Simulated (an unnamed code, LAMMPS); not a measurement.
# Amorphous 75SiO2-25TiO2 (mol %) (96 atoms): geometry optimisation, part 2 of 3

Aim: bring amorphous 75SiO2-25TiO2 (mol %) (96 atoms) to a nearby minimum of the energy and see what moves.

unnamed code; Kohn-Sham DFT, PBE, PAW (set soft_2), plane waves.

The cell: 24 Si, 8 Ti and 64 O. The quench rate of 50 K/ps is many orders above laboratory rates. The starting topology of bonds comes from the classical model. Only the Γ point is sampled, in a cell whose shortest periodic width is 11 Å.

So far. Step 3 (Single point at the start): Neighbours are counted within 2.08 Å (O-Si), 2.64 Å (O-Ti).

## 4. Relaxation

With the cell held, the atoms are moved downhill towards a nearby minimum.

The input, input.yaml:

```yaml
crystal:
  lattice:
    - [11.1529, 0.0, 0.0]
    - [0.0, 11.1529, 0.0]
    - [0.0, 0.0, 11.1529]
  atoms:
    [... the 96 atom lines of step 3 ...]
kpoints:
  mp_grid: { grid: [1, 1, 1] }
hamiltonian:
  xc: pbe
scf:
  occupations: { method: fermi_dirac, width: 0.025 }
output:
  forces: true
relax:
  f_tol: 0.05
  max_steps: 150
```

Command:

```bash
$ dft run input.yaml --threads 4 --pin off --max-ram 8192MiB --backend cpu --events-out ev --progress --plain --runs-dir out
```

Numbers of over 12 decimals in the logs are rounded to 6 here.

The log of the run:

```text
[...]
Crystal: 96 atoms, lattice volume = 1387.278 Å³
Basis set: ecut = 420 eV, 27201 PW (Γ), exchange–correlation on 150×150×150 points (8 copies of the dense FFT grid, shifted against one another)
Bands: 384, of which v1, the nominal top of the filled ones, is band 288 counted from 1 (287 counted from 0)
Symmetry: 1 space group operations
[...]
k-points: 1
[...]
SCF iter   1: F=—  HF=-71673.273882 eV  |F-HF|=—  |Δ(HF+E_count)|=         —  Δρ=4.00e-3  dr2=4.28e-1  ethr=1.77e-3  ⟨swp⟩=5.0  Hψ=1546  notcnv=0  defer=62
[...]
SCF iter   8: F=-71673.191606 eV  HF=-71673.191609 eV  |F-HF|=2.75e-6  |Δ(HF+E_count)|=   2.96e-6  Δρ=3.57e-5  dr2=1.95e-5  ethr=1.09e-8  ⟨swp⟩=2.0  Hψ=1223  notcnv=0
SCF 1 converged in 8 iterations: F = -71673.191606 eV  dr2 = 1.95e-5
[...]
relax step   1: F+E_penalty+E_count = -71673.19160632 eV  Δ(F+E_penalty+E_count) = +0.000e0 eV  max|allowed force component| = 3.013e0 eV/Å  Δτ_max = 0.0000 Å  (8 SCF iters, dr2 threshold 6.25e-5 eV, accepted)
[...]
relax step   2: F+E_penalty+E_count = -71675.07596000 eV  Δ(F+E_penalty+E_count) = -1.884e0 eV  max|allowed force component| = 2.143e0 eV/Å  Δτ_max = 0.0800 Å  (7 SCF iters, dr2 threshold 1.00e-4 eV, accepted)
[...]
relax step   3: F+E_penalty+E_count = -71676.75130139 eV  Δ(F+E_penalty+E_count) = -1.675e0 eV  max|allowed force component| = 5.975e-1 eV/Å  Δτ_max = 0.1560 Å  (8 SCF iters, dr2 threshold 1.00e-4 eV, accepted)
relax step   4: F+E_penalty+E_count = -71676.99726778 eV  Δ(F+E_penalty+E_count) = -2.460e-1 eV  max|allowed force component| = 3.707e-1 eV/Å  Δτ_max = 0.2000 Å  (9 SCF iters, dr2 threshold 2.78e-5 eV, accepted)
relax step   5: F+E_penalty+E_count = -71676.98679989 eV  Δ(F+E_penalty+E_count) = +1.047e-2 eV  max|allowed force component| = 9.525e-1 eV/Å  Δτ_max = 0.2000 Å  (9 SCF iters, dr2 threshold 1.07e-5 eV, rejected (line search))
relax step   6: F+E_penalty+E_count = -71677.09981466 eV  Δ(F+E_penalty+E_count) = -1.025e-1 eV  max|allowed force component| = 4.526e-1 eV/Å  Δτ_max = 0.1000 Å  (12 SCF iters, accepted)
relax step   7: F+E_penalty+E_count = -71677.16113533 eV  Δ(F+E_penalty+E_count) = -6.132e-2 eV  max|allowed force component| = 2.638e-1 eV/Å  Δτ_max = 0.0977 Å  (6 SCF iters, dr2 threshold 7.88e-5 eV, accepted)
relax step   8: F+E_penalty+E_count = -71677.22091343 eV  Δ(F+E_penalty+E_count) = -5.978e-2 eV  max|allowed force component| = 1.368e-1 eV/Å  Δτ_max = 0.1500 Å  (8 SCF iters, dr2 threshold 2.36e-5 eV, accepted)
relax step   9: F+E_penalty+E_count = -71677.25278459 eV  Δ(F+E_penalty+E_count) = -3.187e-2 eV  max|allowed force component| = 1.830e-1 eV/Å  Δτ_max = 0.1925 Å  (9 SCF iters, dr2 threshold 5.03e-6 eV, accepted)
relax step  10: F+E_penalty+E_count = -71677.26784277 eV  Δ(F+E_penalty+E_count) = -1.506e-2 eV  max|allowed force component| = 1.563e-1 eV/Å  Δτ_max = 0.0165 Å  (6 SCF iters, dr2 threshold 9.00e-6 eV, accepted)
relax step  11: F+E_penalty+E_count = -71677.27692642 eV  Δ(F+E_penalty+E_count) = -9.084e-3 eV  max|allowed force component| = 1.838e-1 eV/Å  Δτ_max = 0.1653 Å  (8 SCF iters, dr2 threshold 1.78e-5 eV, accepted)
relax step  12: F+E_penalty+E_count = -71677.28872236 eV  Δ(F+E_penalty+E_count) = -1.180e-2 eV  max|allowed force component| = 7.953e-2 eV/Å  Δτ_max = 0.0332 Å  (6 SCF iters, dr2 threshold 2.46e-5 eV, accepted)
relax step  13: F+E_penalty+E_count = -71677.28833149 eV  Δ(F+E_penalty+E_count) = +3.909e-4 eV  max|allowed force component| = 9.042e-2 eV/Å  Δτ_max = 0.0687 Å  (11 SCF iters, rejected (line search))
[...]
relax step  14: F+E_penalty+E_count = -71677.29260624 eV  Δ(F+E_penalty+E_count) = -3.884e-3 eV  max|allowed force component| = 3.368e-2 eV/Å  Δτ_max = 0.0343 Å  (10 SCF iters, accepted)
SCF converged after 10 iterations
Free energy (F): -71677.292606 eV
[...]
Internal energy: -71677.292606 eV  (E = F + TS)
E sigma→0 (E₀):  -71677.292606 eV
Fermi energy:    3.954127 eV
[...]
--- Forces (eV/Å), atoms counted from 1 ---
  atom   1  Si    -0.00266975     0.00224378     0.01486290
  atom   2  Si     0.00913676     0.00440983    -0.01519750
  atom   3  Si     0.00768131     0.00164404    -0.00829880
  atom   4  Si     0.00798652     0.00057472    -0.00988491
  atom   5  Si    -0.01872515    -0.00157600     0.01228659
  atom   6  Si    -0.00515267    -0.01460040     0.00221428
  atom   7  Si     0.00864470     0.00194105     0.00316758
  atom   8  Si    -0.01857059     0.01544837     0.00005758
  atom   9  Si     0.01233042    -0.00947133    -0.00082486
  atom  10  Si     0.01240341    -0.00063174     0.02359541
  atom  11  Si    -0.00035556    -0.01312424     0.00483915
  atom  12  Si     0.00759562    -0.00808999    -0.00107193
  atom  13  Si     0.01156131     0.01462293     0.01370692
  atom  14  Si    -0.00464071    -0.00085587     0.00141767
[...]
atom  95  O     -0.00503275     0.00166627     0.00121121
  atom  96  O      0.00180948    -0.01338260    -0.00972796
  max |Σ_I F_I| component: 6.34e-5 eV/Å
--- Relaxed structure (14 steps of the walk, 12 accepted, 0 SCFs on fresh bases) ---
  F+E_penalty+E_count = -71677.29260624 eV   max|allowed force component| = 3.368e-2 eV/Å
  atoms:
    - { symbol: Si, position: [0.544294, 0.837317, 0.216500] }
    - { symbol: Si, position: [0.977934, 0.923982, 0.113752] }
    - { symbol: Si, position: [0.312686, 0.958427, 0.293456] }
    - { symbol: Si, position: [0.792171, 0.632840, 0.721158] }
[...]
- { symbol: O, position: [0.632034, 0.153241, 0.218374] }
```

Elapsed: 12 min, on 4 threads of AMD EPYC (Zen 3), shared host; peak memory 1.8 GiB.

Step by step:

| step | energy less that of the first step (eV) | largest force component (eV/Å) |
| --- | --- | --- |
| 1 | 0.0000 | 3.0129 |
| 2 | -1.8844 | 2.1427 |
| 3 | -3.5597 | 0.5975 |
| 4 | -3.8057 | 0.3707 |
| 5 | -3.7952 | 0.9525 |
| 6 | -3.9082 | 0.4526 |
| 7 | -3.9695 | 0.2638 |
| 8 | -4.0293 | 0.1368 |
| 9 | -4.0612 | 0.1830 |
| 10 | -4.0762 | 0.1563 |
| 11 | -4.0853 | 0.1838 |
| 12 | -4.0971 | 0.0795 |
| 13 | -4.0967 | 0.0904 |
| 14 | -4.1010 | 0.0337 |

Relaxation steps 5, 13 were tried and not accepted.

The atoms that moved most (Å):

| atom | dx | dy | dz | length |
| --- | --- | --- | --- | --- |
| O43 | -0.793 | 0.037 | -0.098 | 0.800 |
| O54 | -0.316 | 0.689 | -0.150 | 0.773 |
| O63 | -0.294 | 0.476 | -0.253 | 0.614 |
| O71 | 0.040 | 0.005 | -0.525 | 0.527 |
| O37 | -0.367 | -0.111 | -0.352 | 0.521 |
| O92 | -0.098 | -0.176 | 0.420 | 0.466 |
| Ti29 | -0.272 | 0.148 | -0.343 | 0.462 |
| Ti26 | -0.396 | 0.036 | -0.200 | 0.445 |

The relaxation changed the energy by -42.7 meV/atom, and atoms moved by 0.26 Å r.m.s., 0.80 Å at most.

## 5. Local order after relaxation

Bonds before and after, by the cutoffs listed below:

| pair | bonds before | bonds after | mean before (Å) | mean after (Å) | spread before (Å) | spread after (Å) |
| --- | --- | --- | --- | --- | --- | --- |
| O-Si | 96 | 96 | 1.615 | 1.637 | 0.032 | 0.024 |
| O-Ti | 34 | 35 | 1.840 | 1.876 | 0.140 | 0.135 |

Density 2.49 g/cm³, 14.45 Å³ an atom.

Pair distribution functions g(r), in bins of 0.2 Å:

| r (Å) | total | O-O | O-Si | O-Ti | Si-Si | Si-Ti | Ti-Ti |
| --- | --- | --- | --- | --- | --- | --- | --- |
| 1.50 | 0.29 | 0.00 | 0.87 | 0.00 | 0.00 | 0.00 | 0.00 |
| 1.70 | 4.36 | 0.00 | 12.04 | 3.08 | 0.00 | 0.00 | 0.00 |
| 1.90 | 0.77 | 0.00 | 0.00 | 6.90 | 0.00 | 0.00 | 0.00 |
| 2.10 | 0.03 | 0.00 | 0.00 | 0.23 | 0.00 | 0.00 | 0.00 |
| 2.30 | 0.09 | 0.05 | 0.00 | 0.65 | 0.00 | 0.00 | 0.00 |
| 2.50 | 0.68 | 1.53 | 0.00 | 0.00 | 0.00 | 0.00 | 0.00 |
| 2.70 | 1.87 | 4.14 | 0.00 | 0.15 | 0.25 | 0.00 | 0.00 |
| 2.90 | 0.81 | 1.45 | 0.04 | 0.13 | 1.99 | 0.33 | 0.00 |
| 3.10 | 0.93 | 0.93 | 0.52 | 0.34 | 3.38 | 2.06 | 1.76 |
| 3.30 | 0.80 | 0.65 | 0.63 | 0.30 | 1.83 | 3.68 | 0.00 |
| 3.50 | 0.81 | 0.61 | 1.20 | 0.71 | 0.00 | 0.72 | 4.25 |
| 3.70 | 0.78 | 0.59 | 1.11 | 0.87 | 0.28 | 0.42 | 2.56 |
| 3.90 | 1.01 | 0.62 | 1.68 | 1.40 | 0.13 | 0.37 | 0.00 |
| 4.10 | 1.30 | 0.59 | 2.30 | 1.48 | 1.48 | 0.35 | 0.00 |
| 4.30 | 1.23 | 0.89 | 1.58 | 1.58 | 1.44 | 0.77 | 0.94 |
| 4.50 | 1.08 | 1.01 | 0.82 | 2.02 | 1.15 | 1.43 | 0.82 |
| 4.70 | 1.09 | 1.45 | 0.67 | 0.98 | 0.95 | 1.42 | 0.00 |
| 4.90 | 0.97 | 1.17 | 0.75 | 0.90 | 1.04 | 0.73 | 0.74 |
| 5.10 | 1.05 | 1.45 | 0.58 | 0.71 | 1.34 | 1.00 | 1.35 |
| 5.30 | 1.03 | 1.23 | 0.83 | 0.38 | 1.09 | 2.15 | 1.23 |
| 5.50 | 0.90 | 1.01 | 0.77 | 0.79 | 0.70 | 1.43 | 1.11 |

Bonds by pair of elements; cutoffs follow the first minimum of g(r), held within bounds set by covalent radii, and pairs that aren't listed don't count as bonded:

| pair A-B | cutoff (Å) | bonds | mean length (Å) | spread (Å) | shortest (Å) | B about A | A about B |
| --- | --- | --- | --- | --- | --- | --- | --- |
| O-Si | 2.08 | 96 | 1.64 | 0.024 | 1.59 | 1.5 | 4 |
| O-Ti | 2.64 | 35 | 1.88 | 0.135 | 1.78 | 0.547 | 4.38 |

How many atoms have how many bonded neighbours:

| element | mean | 2 | 3 | 4 | 5 |
| --- | --- | --- | --- | --- | --- |
| O | 2.05 | 61 | 3 | 0 | 0 |
| Si | 4 | 0 | 0 | 24 | 0 |
| Ti | 4.38 | 0 | 0 | 5 | 3 |

Bond angles (no mean is given where the spread exceeds 20°):

| angle | count | mean (°) | spread (°) |
| --- | --- | --- | --- |
| O-Si-O | 144 | 110 | 5.6 |
| O-Ti-O | 60 | 108 | 18.5 |
| Si-O-Si | 37 | 143 | 14.1 |
| Si-O-Ti | 26 | 137 | 15.2 |
| Ti-O-Ti | 7 | - | - |

Oxygen atoms by the number of network formers (Si, P, Ge, B, Al, As, Ga) bound to them:

| network formers bound to O | O atoms | per cent |
| --- | --- | --- |
| 0 | 5 | 7.8 |
| 1 | 22 | 34.4 |
| 2 | 37 | 57.8 |

Network units: each former by its oxygen neighbours and how many of them bridge to another former:

| former | O neighbours | bridging O | atoms |
| --- | --- | --- | --- |
| Si | 4 | 2 | 7 |
| Si | 4 | 3 | 8 |
| Si | 4 | 4 | 9 |

Bond length by coordination (bonds to H left out):

| element | coordination | atoms | mean bond length (Å) |
| --- | --- | --- | --- |
| O | 2 | 61 | 1.68 |
| O | 3 | 3 | 1.96 |
| Ti | 4 | 5 | 1.83 |
| Ti | 5 | 3 | 1.93 |

Rings of the network by King's shortest-path rule, up to 12 atoms, one path for each pair of neighbours; H, halogens, alkali and alkaline-earth atoms are left out, and the last column divides by all other atoms, bonded or not:

| ring size (atoms) | rings | per network atom |
| --- | --- | --- |
| 4 | 1 | 0.01 |
| 6 | 3 | 0.031 |
| 8 | 6 | 0.062 |
| 10 | 16 | 0.167 |
| 12 | 25 | 0.26 |

For some of the pairs, g(r) has its first main peak near 2.7 Å (O-O), 1.6 Å (O-Si), 1.8 Å (O-Ti), 3.1 Å (Si-Si) and 3.3 Å (Si-Ti). With the cutoffs above, 95 % of O atoms have 2, all Si atoms have 4 and 62 % of Ti atoms have 4 bonded neighbours. The O-Si-O angle averages 110° with a spread of 6°. Counting bonds to Si alone, not to Ti, 58 % of the oxygens join two of these atoms and 34 % one; 8 % join none. The commonest Si unit has 4 oxygens, 4 of them shared with other formers (9 of 24 atoms). Rings of 12 atoms are the most common (49 % of those counted); sizes run from 4 to 12, where the search stops.

(Part 2 of 3 ends here.)

[Logs are printed without paths, hosts, clocks, repeated set-up lines and the standing remarks that a program may print on its own settings, such as how far it seeks lower states.]

[Hosts, paths, dates, database ids (printed as entryN), source tags and the programs' standing remarks are cut or masked in the printed files.]
